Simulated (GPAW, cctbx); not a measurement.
## What do these deviations say about the bonding?

GaP, F-43m (no. 216), a = 5.5409 Å, b = 5.5409 Å, c = 5.5409 Å, α = 90.00°, β = 90.00°, γ = 90.00°.

| atom | mult. | x | y | z |
| --- | --- | --- | --- | --- |
| Ga1 | 4 | 0 | 0 | 0 |
| P1 | 4 | 1/4 | 3/4 | 3/4 |

The structure was built from the zinc-blende structure type, with a starting volume within about 10 % of a database entry's, and then relaxed; it need not be the stable form.

Absolute values of the static structure factors of the conventional cell from DFT (PBE, GPAW) against free spherical atoms, in electrons:

| hkl | d (Å) | free atoms | crystal |
| --- | --- | --- | --- |
| 111 | 3.199 | 115.68 | 116.14 |
| 020 | 2.771 | 59.24 | 58.77 |
| 022 | 1.959 | 128.72 | 128.35 |
| 131 | 1.671 | 92.31 | 91.86 |
| 222 | 1.599 | 50.09 | 50.36 |
| 040 | 1.385 | 109.25 | 109.07 |
| 133 | 1.271 | 79.62 | 79.99 |
| 042 | 1.239 | 42.35 | 42.53 |
| 242 | 1.131 | 96.46 | 96.66 |
| 333 | 1.066 | 70.49 | 70.51 |

**Question.** Which way does charge move, and which reflections show it best?

Project each element's phase sum on the total phase. |F| rises if density moves to atoms that scatter in phase and falls if it moves to atoms that scatter against it; the rule is for low angles, since changes of shape take over beyond. Where all elements are in phase the terms compete, and the compactness of the donor's and the acceptor's density matters too.

| hkl | Ga in phase | P in phase | change (e) | (%) |
| --- | --- | --- | --- | --- |
| 111 | +3.7 | +1.6 | +0.45 | +0.4 |
| 020 | +4.0 | -4.0 | -0.47 | -0.8 |
| 022 | +4.0 | +4.0 | -0.37 | -0.3 |
| 131 | +3.7 | +1.5 | -0.45 | -0.5 |
| 222 | +4.0 | -4.0 | +0.26 | +0.5 |
| 040 | +4.0 | +4.0 | -0.18 | -0.2 |
| 133 | +3.7 | +1.5 | +0.37 | +0.5 |
| 042 | +4.0 | -4.0 | +0.18 | +0.4 |

Low-angle reflections that set elements apart and change by more than 0.05 e: 020. The sign fits a gain of density on P and a loss on Ga. The best witness is 020, -0.8 %, where P enters with -4.0. The real-space density agrees: Voronoi charges Ga +0.19, P -0.19 e. The shortest bond, Ga–P, has Δρ = +0.13 e/Å³ at its midpoint, a covalent bond charge.

Measured cost of the runs behind these results (GaP), on shared hosts:

| program | run | level | atoms | k-mesh | cutoff | hardware | wall time |
| --- | --- | --- | --- | --- | --- | --- | --- |
| GPAW | relaxation | PBE | 2 | 5×5×5 | 570 eV | 4 MPI ranks of Intel Xeon Platinum 8488C (Sapphire Rapids) | 7.4 s |
| GPAW | SCF and density | PBE | 2 | 6×6×6 | 450 eV | 4 MPI ranks of Intel Xeon Platinum 8488C (Sapphire Rapids) | 4.3 s |
| cctbx | structure factors | – | – | – | – | 1 thread of Intel Xeon Platinum 8488C (Sapphire Rapids) | 0.25 s |

Each time is that of one step. Some steps read the files of earlier runs, which need not all be listed here.
